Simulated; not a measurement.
## Antifluorite-type Li2O, size series (96 atoms): geometry optimisation

Wanted: the relaxed structure of antifluorite-type Li2O, size series (96 atoms) and its electronic structure.

Main program and level: unnamed code; Kohn-Sham DFT, RPBE, PAW (set soft_2), plane waves.

### Step 1. Set-up

The cell holds 96 atoms: 32 O and 64 Li. Its edges and angles: a = 9.220 Å, b = 9.220 Å, c = 9.220 Å, α = 90.0°, β = 90.0°, γ = 90.0°. It derives from Li2O (fluorite-type), repeated 2×2×2. Antifluorite-type Li2O (a = 4.61 Å), 2 x 2 x 2 conventional cells; every coordinate displaced by a Gaussian of 0.03 Å.

Limits known from the start: Only the Γ point is sampled, in a cell whose shortest periodic width is 9 Å.

### Step 2. Single point at the start

The forces at the start show how far the geometry lies from a minimum of this functional.

Input file input.yaml:

```yaml
crystal:
  lattice:
    - [9.22, 0.0, 0.0]
    - [0.0, 9.22, 0.0]
    - [0.0, 0.0, 9.22]
  atoms:
    - { symbol: O, position: [0.99673, 0.00358, 0.00283] }
    - { symbol: Li, position: [0.12332, 0.12752, 0.13041] }
    - { symbol: Li, position: [0.37912, 0.37608, 0.37422] }
    - { symbol: O, position: [0.00208, 0.24535, 0.24943] }
    - { symbol: Li, position: [0.12365, 0.37147, 0.37718] }
    - { symbol: Li, position: [0.37206, 0.11852, 0.12259] }
    - { symbol: O, position: [0.2525, 0.00186, 0.2461] }
    - { symbol: Li, position: [0.36604, 0.11473, 0.37722] }
    - { symbol: Li, position: [0.12033, 0.37229, 0.1179] }
    - { symbol: O, position: [0.25366, 0.24914, 0.99943] }
    - { symbol: Li, position: [0.37702, 0.37543, 0.1227] }
    - { symbol: Li, position: [0.12518, 0.125, 0.36779] }
    - { symbol: O, position: [0.0073, 0.0015, 0.50371] }
    - { symbol: Li, position: [0.12851, 0.12671, 0.62414] }
    - { symbol: Li, position: [0.37749, 0.37256, 0.87084] }
    - { symbol: O, position: [0.99256, 0.24749, 0.74806] }
    - { symbol: Li, position: [0.12388, 0.37879, 0.88127] }
    - { symbol: Li, position: [0.37968, 0.1286, 0.62845] }
    - { symbol: O, position: [0.24875, 0.00525, 0.7488] }
    - { symbol: Li, position: [0.36826, 0.12395, 0.87296] }
    - { symbol: Li, position: [0.12908, 0.37479, 0.62567] }
    - { symbol: O, position: [0.25201, 0.24672, 0.50058] }
    - { symbol: Li, position: [0.37357, 0.37215, 0.62689] }
    - { symbol: Li, position: [0.12745, 0.12289, 0.87986] }
    - { symbol: O, position: [0.00192, 0.50141, 0.99323] }
    - { symbol: Li, position: [0.12571, 0.62366, 0.11906] }
    - { symbol: Li, position: [0.37537, 0.87322, 0.37307] }
    - { symbol: O, position: [0.99992, 0.75289, 0.24892] }
    - { symbol: Li, position: [0.12344, 0.87489, 0.37916] }
    - { symbol: Li, position: [0.37416, 0.63133, 0.12352] }
    - { symbol: O, position: [0.25534, 0.49752, 0.24646] }
    - { symbol: Li, position: [0.36911, 0.6229, 0.37395] }
    - { symbol: Li, position: [0.12226, 0.87672, 0.12123] }
    - { symbol: O, position: [0.25069, 0.74911, 0.00141] }
    - { symbol: Li, position: [0.37945, 0.87856, 0.12396] }
    - { symbol: Li, position: [0.12657, 0.62106, 0.38102] }
    - { symbol: O, position: [0.99865, 0.49366, 0.49829] }
    - { symbol: Li, position: [0.1304, 0.62634, 0.6262] }
    - { symbol: Li, position: [0.37049, 0.87104, 0.87664] }
    - { symbol: O, position: [0.99645, 0.75517, 0.74733] }
    - { symbol: Li, position: [0.13059, 0.87144, 0.87565] }
    - { symbol: Li, position: [0.37397, 0.62666, 0.62641] }
    - { symbol: O, position: [0.24998, 0.50282, 0.75144] }
    - { symbol: Li, position: [0.37339, 0.62726, 0.87332] }
    - { symbol: Li, position: [0.12226, 0.87296, 0.6284] }
    - { symbol: O, position: [0.25092, 0.75247, 0.50237] }
    - { symbol: Li, position: [0.3765, 0.87523, 0.62783] }
    - { symbol: Li, position: [0.12899, 0.62599, 0.87919] }
    - { symbol: O, position: [0.50263, 0.00115, 0.0023] }
    - { symbol: Li, position: [0.62204, 0.12761, 0.13222] }
    - { symbol: Li, position: [0.87312, 0.37242, 0.37057] }
    - { symbol: O, position: [0.49827, 0.25108, 0.24524] }
    - { symbol: Li, position: [0.61801, 0.37311, 0.37873] }
    - { symbol: Li, position: [0.87645, 0.12406, 0.12756] }
    - { symbol: O, position: [0.75848, 0.00187, 0.25127] }
    - { symbol: Li, position: [0.87236, 0.12, 0.37139] }
    - { symbol: Li, position: [0.62282, 0.37025, 0.12115] }
    - { symbol: O, position: [0.75206, 0.25125, 0.99791] }
    - { symbol: Li, position: [0.87175, 0.37391, 0.12722] }
    - { symbol: Li, position: [0.62674, 0.12378, 0.37767] }
    - { symbol: O, position: [0.50033, 0.99566, 0.49875] }
    - { symbol: Li, position: [0.62423, 0.12533, 0.6219] }
    - { symbol: Li, position: [0.87532, 0.37611, 0.87465] }
    - { symbol: O, position: [0.49317, 0.2529, 0.75257] }
    - { symbol: Li, position: [0.62675, 0.37704, 0.87816] }
    - { symbol: Li, position: [0.87675, 0.12459, 0.62351] }
    - { symbol: O, position: [0.75145, 0.99642, 0.74717] }
    - { symbol: Li, position: [0.87896, 0.12577, 0.8814] }
    - { symbol: Li, position: [0.62602, 0.37457, 0.62342] }
    - { symbol: O, position: [0.75585, 0.25014, 0.50112] }
    - { symbol: Li, position: [0.87475, 0.37184, 0.62155] }
    - { symbol: Li, position: [0.62206, 0.12583, 0.87035] }
    - { symbol: O, position: [0.49618, 0.49562, 0.00179] }
    - { symbol: Li, position: [0.62596, 0.62679, 0.12571] }
    - { symbol: Li, position: [0.87472, 0.87141, 0.37294] }
    - { symbol: O, position: [0.49472, 0.75241, 0.24963] }
    - { symbol: Li, position: [0.62539, 0.87302, 0.37484] }
    - { symbol: Li, position: [0.87805, 0.62229, 0.12354] }
    [... 12 atom lines left out ...]
    - { symbol: O, position: [0.74778, 0.49458, 0.75106] }
    - { symbol: Li, position: [0.87251, 0.629, 0.87] }
    - { symbol: Li, position: [0.62723, 0.87151, 0.62429] }
    - { symbol: O, position: [0.74986, 0.74928, 0.49522] }
    - { symbol: Li, position: [0.87587, 0.8762, 0.62252] }
    - { symbol: Li, position: [0.6256, 0.62661, 0.87265] }
kpoints:
  mp_grid: { grid: [1, 1, 1] }
hamiltonian:
  xc: rpbe
scf:
  occupations: { method: fixed }
output:
  forces: true
  stress: true
  populations: true
  dos:
    method: { smearing: { sigma: 0.1 } }
    de: 0.1
    projected: { site_lists: { Li: [Li], O: [O] } }
  eigenvalues: true
```

Launch:

```bash
$ dft run input.yaml --threads 4 --pin off --max-ram 8192MiB --backend cpu --events-out ev --progress --plain --runs-dir out
```

Numbers of over 12 decimals in the logs are rounded to 6 here.

Log:

```text
Engine: dft, x86_64-unknown-linux-gnu
Pseudopotentials: kind: paw
Pseudopotential: O, paw, valence charge 6, recommended cutoff 420 eV (normal), O.paw
Pseudopotential: Li, paw, valence charge 3, recommended cutoff 420 eV (normal), Li.paw
[... 5 lines on functional and potentials left out ...]
Crystal: 96 atoms, lattice volume = 783.777 Å³
Basis set: ecut = 420 eV, 15419 PW (Γ), exchange–correlation on 128×128×128 points (8 copies of the dense FFT grid, shifted against one another)
Bands: 288, of which v1, the nominal top of the filled ones, is band 192 counted from 1 (191 counted from 0)
Symmetry: 1 space group operations
Space group: P1 (ITA 1), of the structure as read, at distance tolerance 9.2e-5 Å
k-points: 1
[... 6 lines on functional and potentials left out ...]
Initial density: superposition of atomic densities (neutral atoms: chi_scale 0, normalization atom), corrected by the library's trained network
Initial wavefunctions: pseudopotential atomic-orbital guess
Functional: x = rpbe, c = pbe(β = 0.066725)
SCF iter   1: F=—  HF=-31453.171030 eV  |F-HF|=—  |Δ(HF+E_count)|=         —  Δρ=4.61e-3  dr2=1.80e-1  ethr=1.77e-3  ⟨swp⟩=4.0  Hψ=1009  notcnv=0  defer=93
preconditioner: auto → Resta (q_TF=auto, 2.422 Å⁻¹)  ε∞=2.9  [insulator: Δε(μ)=5.090 eV  Ē_g=15.531 eV  n_scr=178 (ndim 8)  ℏωp=21.2 eV  f_vac=0.000  ε∞_Penn≈2.9]
SCF iter   2: F=—  HF=-31453.094643 eV  |F-HF|=—  |Δ(HF+E_count)|=   7.64e-2  Δρ=2.27e-3  dr2=1.39e-2  ethr=4.68e-5  ⟨swp⟩=3.0  Hψ=482  notcnv=0  defer=94
SCF iter   3: F=—  HF=-31453.089920 eV  |F-HF|=—  |Δ(HF+E_count)|=   4.72e-3  Δρ=8.61e-4  dr2=5.26e-3  ethr=3.61e-6  ⟨swp⟩=3.0  Hψ=390  notcnv=0  defer=94
SCF iter   4: F=—  HF=-31453.089598 eV  |F-HF|=—  |Δ(HF+E_count)|=   3.22e-4  Δρ=1.73e-4  dr2=2.03e-4  ethr=1.37e-6  ⟨swp⟩=2.0  Hψ=294  notcnv=0  defer=94
SCF iter   5: F=—  HF=-31453.089803 eV  |F-HF|=—  |Δ(HF+E_count)|=   2.05e-4  Δρ=8.87e-5  dr2=4.96e-5  ethr=5.27e-8  ⟨swp⟩=2.0  Hψ=388  notcnv=0  defer=92
SCF iter   6: F=—  HF=-31453.090181 eV  |F-HF|=—  |Δ(HF+E_count)|=   3.78e-4  Δρ=2.44e-5  dr2=3.64e-6  ethr=1.29e-8  ⟨swp⟩=2.0  Hψ=324  notcnv=0  defer=92
SCF iter   7: F=—  HF=-31453.090189 eV  |F-HF|=—  |Δ(HF+E_count)|=   7.98e-6  Δρ=5.30e-6  dr2=2.04e-7  ethr=9.47e-10  ⟨swp⟩=2.0  Hψ=324  notcnv=0  defer=92
SCF iter   8: F=—  HF=-31453.090190 eV  |F-HF|=—  |Δ(HF+E_count)|=   4.48e-7  Δρ=4.60e-6  dr2=1.29e-7  ethr=2.60e-11  ⟨swp⟩=20.0  Hψ=2195  notcnv=0
SCF iter   9: F=-31453.090190 eV  HF=-31453.090190 eV  |F-HF|=4.74e-9  |Δ(HF+E_count)|=   1.72e-8  Δρ=9.70e-7  dr2=4.85e-9  ethr=2.60e-11  ⟨swp⟩=3.0  Hψ=612  notcnv=0
SCF 1 converged in 9 iterations: F = -31453.090190 eV  dr2 = 4.85e-9
  greatest PAW one-centre occupation: 1.000 electrons in one spin orbital (limit 2), on the Li atom at site 10 (counted from 0), in its partial waves of l = 0
SCF converged after 9 iterations
Free energy (F): -31453.090190 eV
Harris-Foulkes:  -31453.090190 eV  (|F-HF|=4.74e-9)
Internal energy: -31453.090190 eV  (E = F + TS)
E sigma→0 (E₀):  -31453.090190 eV
Fermi energy:    3.211948 eV
--- Per-component energies (eV) ---
  E_band       = -5508.612567
  E_kinetic    = 7152.805067
  E_local      = -18176.803314  (includes V_loc(G=0)·N_el)
  E_nonlocal   = -609.049715
  E_hartree    = 6036.042170
  E_xc         = -3144.022075
  E_vxc        = -4008.793979  (∫ρ·V_xc dr)
  E_paw        = -6487.444402  (= ΣΔE_a)
  E_vpaw       = -1938.934275  (= ΣTr[D̂ρ^β])
  E_aug_tail   = 0.081623  (compensation charges beyond the density's cutoff)
  E_ewald      = -16224.030701
  E_core_change = -0.668841  (= ΣΔE_core)
  E_smearing   = -0.000000  (= −TS)
  E_closure    = 0.000000  (closes the sum)
  Σ components = -31453.090190   (vs F -31453.090190, Δ=0.00e0)
--- Forces (eV/Å), atoms counted from 1 ---
  atom   1  O      0.39308510    -0.41379742    -0.10084840
  atom   2  Li     0.16372820    -0.15066000    -0.35244427
  atom   3  Li    -0.26965197    -0.26845508    -0.09342900
  atom   4  O     -0.25292455     0.48875783    -0.10251800
  atom   5  Li     0.16443909    -0.02208537    -0.19895038
  atom   6  Li     0.16677181     0.51953326     0.03494592
  atom   7  O     -0.30550127    -0.30980298     0.15684147
  atom   8  Li     0.42969019     0.46843624    -0.04113421
  atom   9  Li     0.37548032     0.05947810     0.41988157
  atom  10  O     -0.55369284    -0.03048748    -0.05257078
  atom  11  Li    -0.18448959    -0.08197558     0.04504731
  atom  12  Li    -0.08743815    -0.09718522     0.49655631
  atom  13  O     -0.44346262    -0.24354686    -0.45774559
  atom  14  Li    -0.19316523    -0.09644101     0.02710527
[...]
atom  95  Li    -0.01605159     0.14988282     0.08459936
  atom  96  Li    -0.09398097    -0.11012990     0.25132164
  max |Σ_I F_I| component: 5.53e-6 eV/Å
--- Stress (GPa, compression-positive) ---
        4.875963      -0.011864      -0.031160
       -0.011865       4.907445       0.030617
       -0.031162       0.030620       4.959775
  P = ⅓ Tr σ = 4.9144 GPa (49.144 kbar)
--- Band table (eV) ---
  k-point 0: bands = ["-40.2917", "-40.2459", "-40.2120", "-40.2033", [... 272 levels ...], "16.6003", "16.6043", "16.6362", "16.6485", "16.6706", "16.6921", "16.7281", "16.7487", "16.7534", "16.7835", "16.8053", "16.8389"]
--- Löwdin populations: 96 sites ---
  site symbol       q [e]
     0      O      7.3006
     1     Li      2.2675
     2     Li      2.2694
[...]
95     Li      2.2707
  spilling = 0.013640 (of n_electrons = 384.000000)
```

Wall time 3.6 s (4 threads of AMD EPYC 9R45, shared host); peak memory 1 GiB.

In the SCF lines HF is the Harris–Foulkes energy and dr2 the Hartree energy of the density residual, in eV; the loop may stop once dr2 is under the threshold and the program's other checks hold. Hψ counts applications of the Hamiltonian.

Numbers from this run:

- free energy: -31453.0902 eV
- free energy per atom: -327.6364 eV/atom
- SCF cycles: 9
- pressure: 4.914 GPa
- r.m.s. force component: 0.253 eV/Å
- longest force: 0.8347 eV/Å
- Fermi energy: 3.212 eV
- gap (highest filled to lowest empty level): 5.022 eV
- spilling of the projection: 0.01364

The r.m.s. force component of 0.25 eV/Å and the pressure of 4.9 GPa set the starting point.

Length of the force by element:

```csv
element,coordination,atoms,mean length of the force (eV/Å),spread,least,most
Li,all,64,0.340,0.134,0.121,0.637
O,all,32,0.521,0.194,0.135,0.835
```

### Step 3. Relaxation

The atoms are relaxed in the fixed cell, aiming at the force tolerance of the input.

input.yaml, the sections that differ from step 2:

```yaml
output:
  forces: true
relax:
  f_tol: 0.03
  max_steps: 200
# crystal, kpoints, hamiltonian, scf: as in step 2
```

Log:

```text
[...]
Crystal: 96 atoms, lattice volume = 783.777 Å³
Basis set: ecut = 420 eV, 15419 PW (Γ), exchange–correlation on 128×128×128 points (8 copies of the dense FFT grid, shifted against one another)
Bands: 288, of which v1, the nominal top of the filled ones, is band 192 counted from 1 (191 counted from 0)
Symmetry: 1 space group operations
[...]
k-points: 1
[...]
SCF iter   1: F=—  HF=-31453.176636 eV  |F-HF|=—  |Δ(HF+E_count)|=         —  Δρ=4.64e-3  dr2=1.83e-1  ethr=1.77e-3  ⟨swp⟩=5.0  Hψ=872  notcnv=0  defer=92
[...]
SCF iter   3: F=—  HF=-31453.090310 eV  |F-HF|=—  |Δ(HF+E_count)|=   4.42e-3  Δρ=8.81e-4  dr2=5.07e-3  ethr=3.67e-6  ⟨swp⟩=4.0  Hψ=390  notcnv=0  defer=54
automatic band count: iteration 3 solves 248 bands in place of 288: the levels show a gap, and the empty bands left out lie too high to hold charge; the band table lists the bands solved (type scf.n_extra_bands for more)
SCF iter   4: F=—  HF=-31453.089981 eV  |F-HF|=—  |Δ(HF+E_count)|=   3.29e-4  Δρ=1.69e-4  dr2=2.09e-4  ethr=1.32e-6  ⟨swp⟩=3.0  Hψ=390  notcnv=0  defer=54
[...]
SCF iter   6: F=-31453.090187 eV  HF=-31453.090181 eV  |F-HF|=6.84e-6  |Δ(HF+E_count)|=   1.11e-5  Δρ=2.42e-5  dr2=3.29e-6  ethr=5.86e-9  ⟨swp⟩=2.0  Hψ=716  notcnv=0
SCF 1 converged in 6 iterations: F = -31453.090187 eV  dr2 = 3.29e-6
[...]
relax step   1: F+E_penalty+E_count = -31453.09018742 eV  Δ(F+E_penalty+E_count) = +0.000e0 eV  max|allowed force component| = 7.663e-1 eV/Å  Δτ_max = 0.0000 Å  (6 SCF iters, dr2 threshold 2.25e-5 eV, accepted)
[...]
relax step   2: F+E_penalty+E_count = -31453.71468431 eV  Δ(F+E_penalty+E_count) = -6.245e-1 eV  max|allowed force component| = 4.459e-1 eV/Å  Δτ_max = 0.0483 Å  (5 SCF iters, dr2 threshold 3.67e-5 eV, accepted)
[...]
relax step   3: F+E_penalty+E_count = -31454.04431282 eV  Δ(F+E_penalty+E_count) = -3.296e-1 eV  max|allowed force component| = 7.564e-3 eV/Å  Δτ_max = 0.0803 Å  (6 SCF iters, dr2 threshold 1.24e-5 eV, accepted)
[...]
relax step   4: F+E_penalty+E_count = -31454.04431664 eV  Δ(F+E_penalty+E_count) = -3.820e-6 eV  max|allowed force component| = 7.327e-3 eV/Å  Δτ_max = 0.0000 Å  (5 SCF iters, accepted)
SCF converged after 5 iterations
Free energy (F): -31454.044317 eV
[...]
Internal energy: -31454.044317 eV  (E = F + TS)
E sigma→0 (E₀):  -31454.044317 eV
Fermi energy:    3.159319 eV
[...]
--- Forces (eV/Å), atoms counted from 1 ---
  atom   1  O     -0.00024941    -0.00320408    -0.00305960
  atom   2  Li     0.00207992    -0.00136865    -0.00095949
  atom   3  Li    -0.00363468     0.00111923     0.00220860
  atom   4  O      0.00002376     0.00218941    -0.00052442
  atom   5  Li     0.00188947     0.00157640    -0.00237138
  atom   6  Li     0.00129311    -0.00030747     0.00129045
  atom   7  O     -0.00089142    -0.00038174     0.00040604
  atom   8  Li     0.00707160     0.00732682    -0.00389496
  atom   9  Li     0.00373912     0.00126647     0.00194320
  atom  10  O     -0.00260788    -0.00047876     0.00022348
  atom  11  Li    -0.00057190    -0.00209601     0.00182478
  atom  12  Li     0.00202715    -0.00191758     0.00497144
  atom  13  O     -0.00203267    -0.00067841    -0.00221321
  atom  14  Li    -0.00371979    -0.00045104    -0.00034892
[...]
atom  95  Li     0.00105750    -0.00147364     0.00214920
  atom  96  Li     0.00030613    -0.00360111     0.00143626
  max |Σ_I F_I| component: 1.34e-5 eV/Å
--- Relaxed structure (4 steps of the walk, 4 accepted, 0 SCFs on fresh bases) ---
  F+E_penalty+E_count = -31454.04431664 eV   max|allowed force component| = 7.327e-3 eV/Å
  atoms:
    - { symbol: O, position: [0.999955, -0.000268103, 4.306933930923951e-5] }
    - { symbol: Li, position: [0.124880, 0.124720, 0.124974] }
    - { symbol: Li, position: [0.375026, 0.374447, 0.374849] }
    - { symbol: O, position: [-9.479626190794659e-5, 0.249633, 0.249974] }
[...]
- { symbol: Li, position: [0.624958, 0.624963, 0.874977] }
```

Wall time 5.4 s (4 threads); peak memory 0.94 GiB; 17 s of CPU time.

Relaxation path:

```csv
step,energy less that of the first step (eV),largest force component (eV/Å)
1,0.0000,0.7663
2,-0.6245,0.4459
3,-0.9541,0.0076
4,-0.9541,0.0073
```

The atoms that moved most (Å):

```csv
atom,dx,dy,dz,length
Li8,0.080,0.089,-0.020,0.121
O55,-0.078,-0.020,-0.012,0.082
Li9,0.042,0.022,0.065,0.081
O13,-0.067,-0.017,-0.034,0.077
Li50,0.026,-0.028,-0.066,0.076
Li53,0.064,0.016,-0.034,0.074
O16,0.068,0.020,0.018,0.073
O64,0.063,-0.029,-0.024,0.073
```

The relaxation changed the energy by -9.94 meV/atom, and atoms moved by 0.05 Å r.m.s., 0.12 Å at most.

### Step 4. Distances and neighbours after relaxation

Bonds before and after, by the cutoffs listed below:

```csv
pair,bonds before,bonds after,mean before (Å),mean after (Å),spread before (Å),spread after (Å)
Li-O,256,256,1.997,1.996,0.042,0.001
```

Density 2.03 g/cm³, 8.164 Å³ an atom.

Pair distribution functions g(r), in bins of 0.2 Å:

```csv
r (Å),total,Li-Li,Li-O,O-O
1.90,4.44,0.00,10.00,0.00
2.10,0.00,0.00,0.00,0.00
2.30,2.40,5.40,0.00,0.00
2.50,0.00,0.00,0.00,0.00
2.70,0.00,0.00,0.00,0.00
2.90,0.00,0.00,0.00,0.00
3.10,0.00,0.00,0.00,0.00
3.30,3.63,5.45,0.00,10.90
3.50,0.00,0.00,0.00,0.00
3.70,0.00,0.00,0.00,0.00
3.90,4.64,2.46,8.00,0.00
4.10,0.00,0.00,0.00,0.00
4.30,0.00,0.00,0.00,0.00
4.50,0.00,0.00,0.00,0.00
4.70,0.91,1.36,0.00,2.73
4.90,0.00,0.00,0.00,0.00
5.10,4.00,4.37,4.63,0.00
5.30,0.00,0.00,0.00,0.00
5.50,0.00,0.00,0.00,0.00
5.70,2.46,3.69,0.00,7.40
5.90,1.94,0.00,4.37,0.00
6.10,0.00,0.00,0.00,0.00
6.30,0.00,0.00,0.00,0.00
6.50,0.92,1.38,0.00,2.75
6.70,0.00,0.00,0.00,0.00
6.90,3.58,3.05,5.00,0.00
7.10,0.00,0.00,0.00,0.00
7.30,1.48,2.21,0.00,4.42
```

Bonds by pair of elements; cutoffs follow the first minimum of g(r), held within bounds set by covalent radii, and pairs that aren't listed don't count as bonded:

```csv
pair A-B,cutoff (Å),bonds,mean length (Å),spread (Å),shortest (Å),B about A,A about B
Li-O,2.38,256,2.00,0.001,1.99,4,8
```

How many atoms have how many bonded neighbours:

```csv
element,mean,4,8
Li,4,64,0
O,8,0,32
```

Bond angles (no mean is given where the spread exceeds 20°):

```csv
angle,count,mean (°),spread (°)
Li-O-Li,896,-,-
O-Li-O,384,110,0
```

With the cutoffs above, all Li atoms have 4 and all O atoms have 8 bonded neighbours.

(Continued in part 2 of 2.)

[Logs are printed without paths, hosts, clocks, repeated set-up lines and the standing remarks that a program may print on its own settings, such as how far it seeks lower states.]

[Hosts, paths, dates, database ids (printed as entryN), source tags and the programs' standing remarks are cut or masked in the printed files.]
